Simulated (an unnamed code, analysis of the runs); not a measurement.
# Scatterers in a linear Pt chain, part 3 of 4

Aim: how strongly do single defects scatter electrons in this chain?

unnamed code; DFT LDA, plane waves, PAW; relaxation of a chain's period (the session's first sound run).

So far. Step 3 (The perfect wire): At the computed energy nearest the Fermi level there are 4 channels a spin, and the thermal average gives 4.00 G₀. Step 4 (Relaxing the junction): The largest force component on a free atom ends at 0.020 eV/Å, under the limit of 0.03. Pb ends nearest to Pt at 2.45 Å and Pt at 2.45 Å.

## 5. The open system

This step: DFT LDA, plane waves, PAW; transmission of a junction in a chain (unnamed code).

The cell is now read as a scatterer between two semi-infinite leads, named by two sites one period apart. The scattering states in its self-consistent potential are matched to the leads' states at each energy. One point across is taken, as for a wire in vacuum.

input.yaml

```yaml
crystal:
  lattice:
    - [7.5, 0.0, 0.0]
    - [0.0, 7.5, 0.0]
    - [0.0, 0.0, 30.1181043873]
  atoms:
    - { symbol: Pt, position: [0.5, 0.5, -2.0e-10] }
    - { symbol: Pt, position: [0.5, 0.5, 0.0764633483] }
    - { symbol: Pt, position: [0.5, 0.5, 0.1529266968] }
    - { symbol: Pt, position: [0.5, 0.5, 0.2293900448] }
    - { symbol: Pt, position: [0.5, 0.5, 0.3044452265] }
    - { symbol: Pt, position: [0.5, 0.5, 0.3814739511] }
    - { symbol: Pb, position: [0.5, 0.5, 0.4626769868] }
    - { symbol: Pt, position: [0.5, 0.5, 0.5438913104] }
    - { symbol: Pt, position: [0.5, 0.5, 0.620974496] }
    - { symbol: Pt, position: [0.5, 0.5, 0.6960252684] }
    - { symbol: Pt, position: [0.5, 0.5, 0.7706099548] }
    - { symbol: Pt, position: [0.5, 0.5, 0.8470733033] }
    - { symbol: Pt, position: [0.5, 0.5, 0.9235366518] }
kpoints:
  mp_grid: { grid: [1, 1, 4] }
scf:
  occupations: { method: fermi_dirac, width: 0.05 }
hamiltonian:
  xc: lda
output:
  transmission:
    e_range: [-2, 2]
    de: 0.035
    kmesh: [1, 1]
    reduced_basis: true
    leads: [[12, 0]]
  dos: { projected: true, e_range: [-4, 3] }
  write_potential: true
  write_density: true
  volumetric_format: npy
```

The run is started by

```bash
> dft run input.yaml --threads 4 --pin off --max-ram 8192MiB --backend cpu --events-out ev --progress --plain --runs-dir out
```

Numbers of over 12 decimals in the logs are rounded to 6 here.

Output:

```text
[...]
Crystal: 13 atoms, lattice volume = 1694.143 Å³
Basis set: ecut = 420 eV, 33149 PW (Γ)
Bands: 138, of which v1, the nominal top of the filled ones, is band 115 counted from 1 (114 counted from 0)
Symmetry: 8 space group operations
[...]
k-points: 3 of 4 (time reversal used)
[...]
SCF iter   1: F=—  HF=-158501.160016 eV  |F-HF|=—  |Δ(HF+E_count)|=         —  Δρ=8.95e-3  dr2=3.26e0  ethr=1.77e-3  ⟨swp⟩=8.3  Hψ=1727  notcnv=0  defer=5
[...]
SCF iter  11: F=-158501.048996 eV  HF=-158501.048996 eV  |F-HF|=4.84e-8  |Δ(HF+E_count)|=  3.78e-10  Δρ=1.12e-6  dr2=6.64e-8  ethr=4.35e-11  ⟨swp⟩=12.7  Hψ=1399  notcnv=0
SCF 1 converged in 11 iterations: F = -158501.048996 eV  dr2 = 6.64e-8
[...]
transmission: 38 of 228 steps passed
transmission: 76 of 228 steps passed
[...]
transmission: 228 of 228 steps passed
SCF converged after 11 iterations
Free energy (F): -158501.048996 eV
[...]
Internal energy: -158500.918548 eV  (E = F + TS)
E sigma→0 (E₀):  -158500.983772 eV
Entropy (-TS):   -0.130448 eV (-10.034 meV/atom)
Fermi energy:    -2.783042 eV
[...]
--- Band table (eV) ---
  k-point 0: bands = [... 111 lower, -3.0984, -2.9953, -2.8416, -2.8401, -2.8401, -2.6106, -2.5839, -2.5839, ... 19 higher]
  k-point 1: bands = [... 111 lower, -3.2498, -3.0012, -3.0012, -2.8496, -2.6913, -2.6058, -2.4356, -2.4326, ... 19 higher]
  k-point 2: bands = [... 111 lower, -3.2495, -3.1455, -3.1455, -2.8414, -2.6229, -2.4361, -2.3181, -2.3028, ... 19 higher]
--- Transmission ---
  basis      : 497 plane waves across, 38 finite elements along
  points     : 1, standing for a mesh of 1 x 1
[...]
crystal 0  : Pt1, at the sites [12, 0], period 2.3029 Å, over 16.12 Å; its Hamiltonian steps by up to 78.2 meV: too much for a lead, lay more layers or, if its atoms are ordered, name the step of that order
[...]
filled         : 75.2 meV under the level at which it is neutral
    channels       : 4.000000e0 a spin
[...]
junction   : crystal 0 to crystal 0, 0.45 to 28.27 Å
    transmission   : 2.048231e0 a spin
    error estimate : 5.095974e-4 a spin from the reduction of the transverse basis, at the most 1.076736e-3 at -0.495000 eV
    conductance    : 2.8244e14 S/m² at 300 K (2.8249e14 on every other energy)
    error estimate : 0.0 % from the energy spacing and 0.0 % from band edges of the leads and from resonances (wavevectors taken as independent; lower de), 0.0 % from the reduction of the transverse basis, 5.2 % from the steps of its leads' Hamiltonians or their offsets (lay more layers), 2.3 % from the distance to neutral
    resistance     : 1.7256e-3 Ω µm² beyond half of each lead's own
```

It took 64 s on 4 threads of Intel Xeon Platinum 8175M at 2.50GHz (Skylake/Cascade Lake), shared host; peak memory 2.7 GiB; 3.9 min of CPU time.

This step gave:

- energy at zero smearing: -158500.9838 eV
- transmission at the energy nearest the Fermi level, one spin: 2.048
- step of the lead's Hamiltonian: 78.2 meV
- conductance of the junction: 2.050 G₀

Table of transmission, one spin by energy, zero at the Fermi level:

```
energy (eV)  transmission, one spin
      -2.00                    1.52
      -1.90                    1.56
      -1.79                    1.60
      -1.69                    1.64
      -1.58                    1.67
      -1.48                    1.69
      -1.37                    1.69
      -1.23                    1.68
      -1.12                    1.66
      -1.02                    1.64
      -0.92                    1.64
      -0.81                    1.65
      -0.70                    1.66
      -0.60                    1.69
      -0.49                    1.74
      -0.39                    1.78
      -0.28                    1.84
      -0.18                    1.92
      -0.07                    2.00
      -0.01                    2.05
       0.07                    2.09
       0.17                    2.14
       0.20                    2.15
       0.28                    2.13
       0.38                    2.05
       0.48                    1.92
       0.59                    1.74
       0.69                    1.53
       0.80                    1.33
       0.91                    1.16
       1.01                    1.01
       1.11                   0.888
       1.22                   0.860
       1.36                   0.850
       1.47                   0.842
       1.57                   0.834
       1.68                   0.825
       1.78                   0.816
       1.89                   0.806
       1.99                   0.796
```

Table of open channels of the lead, one spin by energy, zero at the Fermi level:

```
energy (eV)  open channels of the lead, one spin
     -2.000                                    3
     -1.790                                    4
     -1.615                                    6
     -1.405                                    6
     -1.195                                    6
     -0.985                                    6
     -0.810                                    6
     -0.600                                    6
     -0.390                                    4
     -0.215                                    4
     -0.005                                    4
      0.205                                    4
      0.415                                    4
      0.590                                    3
      0.800                                    3
      1.010                                    3
      1.185                                    1
      1.395                                    1
      1.605                                    1
      1.815                                    1
```

Projected DOS an atom over height of the atomic layer and energy from the Fermi level. Layers: Pt Pt Pt Pt Pt Pb Pt Pt Pt Pt Pt Pt Pt (hydrogen named only where alone); broadened by a Gaussian of 0.15 eV, since few k-points sample the long cell.

Ten even steps from '0' (0.07 states/eV) to '9' (6.16 states/eV), each cell a mean:
```
0000010000000
0000000000000
1100000011122
1110000011111
2222010222211
1223111221111
1023212320122
3236818622355
6535909534665
6654817455744
4535506634544
5636404726566
6676303555677
4683201397433
2231202154311
1010101010100
1010202010101
0000101000000
0201101101011
0101101101011
2102101201200
1001000100100
```
Columns: height of the atomic layer (Å) from 2.30 to 30.1; rows upwards: energy from the Fermi level (eV) from -3.98 to 1.47.

By hand: the program gives 2.8244 × 10^14 S/m² over the cell's cross-section of 56.25 Å² = 5.625 × 10^-19 m², so one cell conducts 1.589 × 10^-4 S. Divided by G0 = 2e²/h = 7.748 × 10^-5 S this is 2.05 G0, a resistance of 6.29 kΩ.

The conductance is 2.05 G₀, with 4 channels a spin open in the lead. The lead's Hamiltonian steps by 78.2 meV, which the program calls too much for a lead. The largest term of the program's error estimate is 5 %.

## 6. Conductance and thermopower from T(E)

This step: Landauer integrals over the computed T(E), interpolated linearly between its energies (analysis of the runs above).

Conductance and thermopower are moments of T(E) over the thermal window; sliding the window along E stands for a gate that leaves T(E) rigid.

This step gave:

```
conductance at 300 K, interpolated from T(E) : 2.050 G₀
thermopower at 300 K                         : -2.430 μV/K
Lorenz number over L0                        : 0.9970
```

T(E) held rigid; rough near sharp steps of T(E). The conductance at 300 K by shift of the leads' level:

shift of the leads' level (eV), conductance at 300 K (G₀) and a bar from the least value:
```
     -1.6       1.67 ###################
     -1.4       1.69 ####################
     -1.2       1.67 ###################
     -1.0       1.64 ###################
     -0.8       1.65 ###################
     -0.6       1.69 ####################
     -0.4       1.78 ######################
     -0.2       1.90 #########################
      0.0       2.05 ############################
      0.2       2.14 ##############################
      0.4       2.03 ###########################
      0.6       1.71 ####################
      0.8       1.34 ############
      1.0       1.03 #####
      1.2       0.86 #
      1.4       0.85 
      1.6       0.83
```

T(E) held rigid; rough near sharp steps of T(E). Thermopower at 300 K against shift of the leads' level:

```
shift of the leads' level (eV)  thermopower at 300 K (μV/K)
                         -1.65                        -1.34
                         -1.55                       -0.891
                         -1.45                       -0.319
                         -1.40                      -0.0191
                         -1.30                        0.511
                         -1.20                        0.796
                         -1.10                        0.715
                         -1.05                        0.550
                         -0.95                       0.0903
                         -0.85                       -0.379
                         -0.75                       -0.785
                         -0.65                        -1.18
                         -0.60                        -1.43
                         -0.50                        -1.79
                         -0.40                        -2.08
                         -0.30                        -2.56
                         -0.20                        -2.80
                         -0.15                        -2.82
                         -0.05                        -2.64
                          0.05                        -2.11
                          0.15                       -0.975
                          0.20                      -0.0846
                          0.30                         2.00
                          0.40                         4.08
                          0.50                         6.10
                          0.60                         7.92
                          0.65                         8.65
                          0.75                         9.56
                          0.85                         9.73
                          0.95                         9.45
                          1.05                         8.76
                          1.10                         7.21
                          1.20                         1.67
                          1.30                        0.650
                          1.40                        0.645
                          1.45                        0.665
                          1.55                        0.707
                          1.65                        0.749
```

The two levels move by half the bias each and T(E) is held rigid. The current from the zero-bias T(E) by bias:

```
bias (V)  current from the zero-bias T(E) (μA)
   0.000                                     0
   0.100                                  15.9
   0.200                                  31.7
   0.300                                  47.5
   0.400                                  63.3
   0.500                                  78.8
   0.600                                  94.2
   0.700                                   109
   0.800                                   124
   0.900                                   139
   1.000                                   153
   1.100                                   167
   1.200                                   180
   1.300                                   193
   1.400                                   206
   1.500                                   218
   1.600                                   230
   1.700                                   241
   1.800                                   252
   1.900                                   263
   2.000                                   273
```

By hand, Mott's formula: S = −(π²k²T/3e) d ln T/dE, and π²k²T/3e = 7.33 μV/K × eV at 300 K. The computed T is 2.00 at -0.075 eV and 2.09 at +0.065 eV, so d ln T/dE ≈ 0.340 per eV and S ≈ -2.50 μV/K, against -2.43 from the integrals.

The thermopower is -2.43 μV/K. The Lorenz ratio is 1.00, where the Wiedemann-Franz law gives 1. Moving the level by up to 0.1 eV either way gives -2.8 to -1.6 μV/K.

## 7. Relaxing the junction

This step: DFT LDA, plane waves, PAW; relaxation of a junction in a chain, ends held (unnamed code).

System of this step: linear Pt chain, two Pt replaced by Ca, 2 periods apart. The cell holds 13 atoms: 11 Pt and 2 Ca. Cell: a = 7.500 Å, b = 7.500 Å, c = 31.378 Å, α = 90.0°, β = 90.0°, γ = 90.0°. Regions: held atoms, 8 atoms (8 Pt); free atoms, 5 atoms (3 Pt and 2 Ca). Vacuum lies along a and b. The structure's axis is c.

5 atoms at the defect are free to relax, while 8 stay where the perfect chain has them, so that the ends still repeat as a lead.

input.yaml

```yaml
crystal:
  lattice:
    - [7.5, 0.0, 0.0]
    - [0.0, 7.5, 0.0]
    - [0.0, 0.0, 31.3781043873]
  atoms:
    - { symbol: Pt, position: [0.5, 0.5, 0.0] }
    - { symbol: Pt, position: [0.5, 0.5, 0.073392933] }
    - { symbol: Pt, position: [0.5, 0.5, 0.146785866] }
    - { symbol: Pt, position: [0.5, 0.5, 0.220178798] }
    - { symbol: Pt, position: [0.5, 0.5, 0.293571731] }
    - { symbol: Ca, position: [0.5, 0.5, 0.378437632] }
    - { symbol: Pt, position: [0.5, 0.5, 0.463303534] }
    - { symbol: Ca, position: [0.5, 0.5, 0.548169435] }
    - { symbol: Pt, position: [0.5, 0.5, 0.633035336] }
    - { symbol: Pt, position: [0.5, 0.5, 0.706428269] }
    - { symbol: Pt, position: [0.5, 0.5, 0.779821202] }
    - { symbol: Pt, position: [0.5, 0.5, 0.853214134] }
    - { symbol: Pt, position: [0.5, 0.5, 0.926607067] }
kpoints:
  mp_grid: { grid: [1, 1, 2] }
scf:
  occupations: { method: fermi_dirac, width: 0.05 }
hamiltonian:
  xc: lda
relax:
  constraints: [{ sites: [0, 1, 2, 3, 9, 10, 11, 12] }]
  f_tol: 0.03
  max_steps: 40
```

Output:

```text
[...]
Crystal: 13 atoms, lattice volume = 1765.018 Å³
Basis set: ecut = 420 eV, 34545 PW (Γ)
Bands: 131, of which v1, the nominal top of the filled ones, is band 109 counted from 1 (108 counted from 0)
Symmetry: 16 space group operations
[...]
k-points: 2
[...]
SCF iter   1: F=—  HF=-138204.340542 eV  |F-HF|=—  |Δ(HF+E_count)|=         —  Δρ=1.06e-2  dr2=1.47e1  ethr=1.77e-3  ⟨swp⟩=9.0  Hψ=1120  notcnv=0  defer=9
[...]
SCF iter  12: F=-138204.093137 eV  HF=-138204.093145 eV  |F-HF|=8.05e-6  |Δ(HF+E_count)|=   1.02e-6  Δρ=1.26e-5  dr2=9.31e-6  ethr=1.03e-8  ⟨swp⟩=4.0  Hψ=812  notcnv=0
SCF 1 converged in 12 iterations: F = -138204.093137 eV  dr2 = 9.31e-6
[...]
relax step   1: F+E_penalty+E_count = -138204.09313668 eV  Δ(F+E_penalty+E_count) = +0.000e0 eV  max|allowed force component| = 1.478e0 eV/Å  Δτ_max = 0.0000 Å  (12 SCF iters, dr2 threshold 2.25e-5 eV, accepted)
[...]
SCF iter   9: F=-138204.265778 eV  HF=-138204.265832 eV  |F-HF|=5.44e-5  |Δ(HF+E_count)|=   3.26e-6  Δρ=3.46e-5  dr2=6.10e-5  ethr=4.59e-8  ⟨swp⟩=2.5  Hψ=641  notcnv=0
SCF 2 converged in 9 iterations: F = -138204.265778 eV  dr2 = 6.10e-5
relax step   2: F+E_penalty+E_count = -138204.26577769 eV  Δ(F+E_penalty+E_count) = -1.726e-1 eV  max|allowed force component| = 3.729e-1 eV/Å  Δτ_max = 0.1379 Å  (9 SCF iters, dr2 threshold 1.00e-4 eV, accepted)
SCF iter   1: F=—  HF=-138204.289393 eV  |F-HF|=—  |Δ(HF+E_count)|=         —  Δρ=9.80e-4  dr2=1.20e-2  ethr=2.90e-4  ⟨swp⟩=5.5  Hψ=666  notcnv=0  defer=21
[...]
SCF iter   8: F=-138204.284683 eV  HF=-138204.284686 eV  |F-HF|=2.83e-6  |Δ(HF+E_count)|=   4.68e-7  Δρ=8.34e-6  dr2=3.21e-6  ethr=3.99e-9  ⟨swp⟩=4.0  Hψ=736  notcnv=0
SCF 3 converged in 8 iterations: F = -138204.284683 eV  dr2 = 3.21e-6
relax step   3: F+E_penalty+E_count = -138204.28468335 eV  Δ(F+E_penalty+E_count) = -1.891e-2 eV  max|allowed force component| = 3.198e-2 eV/Å  Δτ_max = 0.0409 Å  (8 SCF iters, dr2 threshold 8.69e-6 eV, accepted)
SCF iter   1: F=—  HF=-138204.286135 eV  |F-HF|=—  |Δ(HF+E_count)|=         —  Δρ=1.20e-4  dr2=2.13e-3  ethr=2.64e-7  ⟨swp⟩=4.5  Hψ=668  notcnv=0  defer=21
[...]
SCF iter   9: F=-138204.284855 eV  HF=-138204.284855 eV  |F-HF|=7.79e-8  |Δ(HF+E_count)|=   4.74e-9  Δρ=1.59e-6  dr2=9.87e-8  ethr=4.59e-11  ⟨swp⟩=3.0  Hψ=849  notcnv=0
SCF 4 converged in 9 iterations: F = -138204.284855 eV  dr2 = 9.87e-8
relax step   4: F+E_penalty+E_count = -138204.28485518 eV  Δ(F+E_penalty+E_count) = -1.718e-4 eV  max|allowed force component| = 1.347e-2 eV/Å  Δτ_max = 0.0028 Å  (9 SCF iters, accepted)
SCF converged after 9 iterations
Free energy (F): -138204.284855 eV
[...]
Internal energy: -138204.112146 eV  (E = F + TS)
E sigma→0 (E₀):  -138204.198500 eV
Entropy (-TS):   -0.172710 eV (-13.285 meV/atom)
Fermi energy:    -2.578903 eV
[...]
--- Forces (eV/Å), atoms counted from 1 ---
  atom   1  Pt    -0.00000000    -0.00000000     0.37051287
  atom   2  Pt    -0.00000000    -0.00000000     0.49357754
  atom   3  Pt     0.00000000     0.00000000     0.06427778
  atom   4  Pt     0.00000000    -0.00000000     0.15226977
  atom   5  Pt    -0.00000000     0.00000000     0.01347421
  atom   6  Ca     0.00000000     0.00000000    -0.00693615
  atom   7  Pt     0.00000000    -0.00000000     0.00000000
  atom   8  Ca     0.00000000     0.00000000     0.00693615
  atom   9  Pt    -0.00000000     0.00000000    -0.01347421
  atom  10  Pt    -0.00000000    -0.00000000    -0.15226977
  atom  11  Pt     0.00000000     0.00000000    -0.06427778
  atom  12  Pt    -0.00000000    -0.00000000    -0.49357754
  atom  13  Pt    -0.00000000    -0.00000000    -0.37051287
  max |Σ_I F_I| component: 2.22e-16 eV/Å
--- Relaxed structure (4 steps of the walk, 4 accepted, 0 SCFs on fresh bases) ---
  F+E_penalty+E_count = -138204.28485518 eV   max|allowed force component| = 1.347e-2 eV/Å
  atoms:
    - { symbol: Pt, position: [0.5, 0.5, 1.1538463774184696e-10] }
    - { symbol: Pt, position: [0.5, 0.5, 0.073393] }
    - { symbol: Pt, position: [0.5, 0.5, 0.146786] }
    - { symbol: Pt, position: [0.5, 0.5, 0.220179] }
    - { symbol: Pt, position: [0.5, 0.5, 0.296728] }
    - { symbol: Ca, position: [0.5, 0.5, 0.381440] }
    - { symbol: Pt, position: [0.5, 0.5, 0.463304] }
    - { symbol: Ca, position: [0.5, 0.5, 0.545167] }
    - { symbol: Pt, position: [0.5, 0.5, 0.629879] }
    - { symbol: Pt, position: [0.5, 0.5, 0.706428] }
    - { symbol: Pt, position: [0.5, 0.5, 0.779821] }
    - { symbol: Pt, position: [0.5, 0.5, 0.853214] }
    - { symbol: Pt, position: [0.5, 0.5, 0.926607] }
```

Elapsed: 36 s, on 4 threads; peak memory 2.2 GiB; 2.2 min of CPU time.

Relaxation path:

```
step  energy less that of the first step (eV)  largest force component (eV/Å)
   1                                   0.0000                          1.4778
   2                                  -0.1726                          0.3729
   3                                  -0.1915                          0.0320
   4                                  -0.1917                          0.0135
```

The run keeps the 16 symmetry operations that it works with, so distortions that break them were not tested.

The atoms that moved most (Å):

```
atom     dx     dy      dz  length
 Pt5  0.000  0.000   0.099   0.099
 Pt9  0.000  0.000  -0.099   0.099
 Ca6  0.000  0.000   0.094   0.094
 Ca8  0.000  0.000  -0.094   0.094
```

Numbers from this step:

* energy at zero smearing: -138204.1985 eV

The largest force component on a free atom ends at 0.013 eV/Å, under the limit of 0.03. The first Ca ends nearest to Pt at 2.57 Å and Pt at 2.66 Å.

(Part 3 of 4 ends here.)

[Logs are printed without paths, hosts, clocks, repeated set-up lines and the standing remarks that a program may print on its own settings, such as how far it seeks lower states.]

[Hosts, paths, dates, database ids (printed as entryN), source tags and the programs' standing remarks are cut or masked in the printed files.]
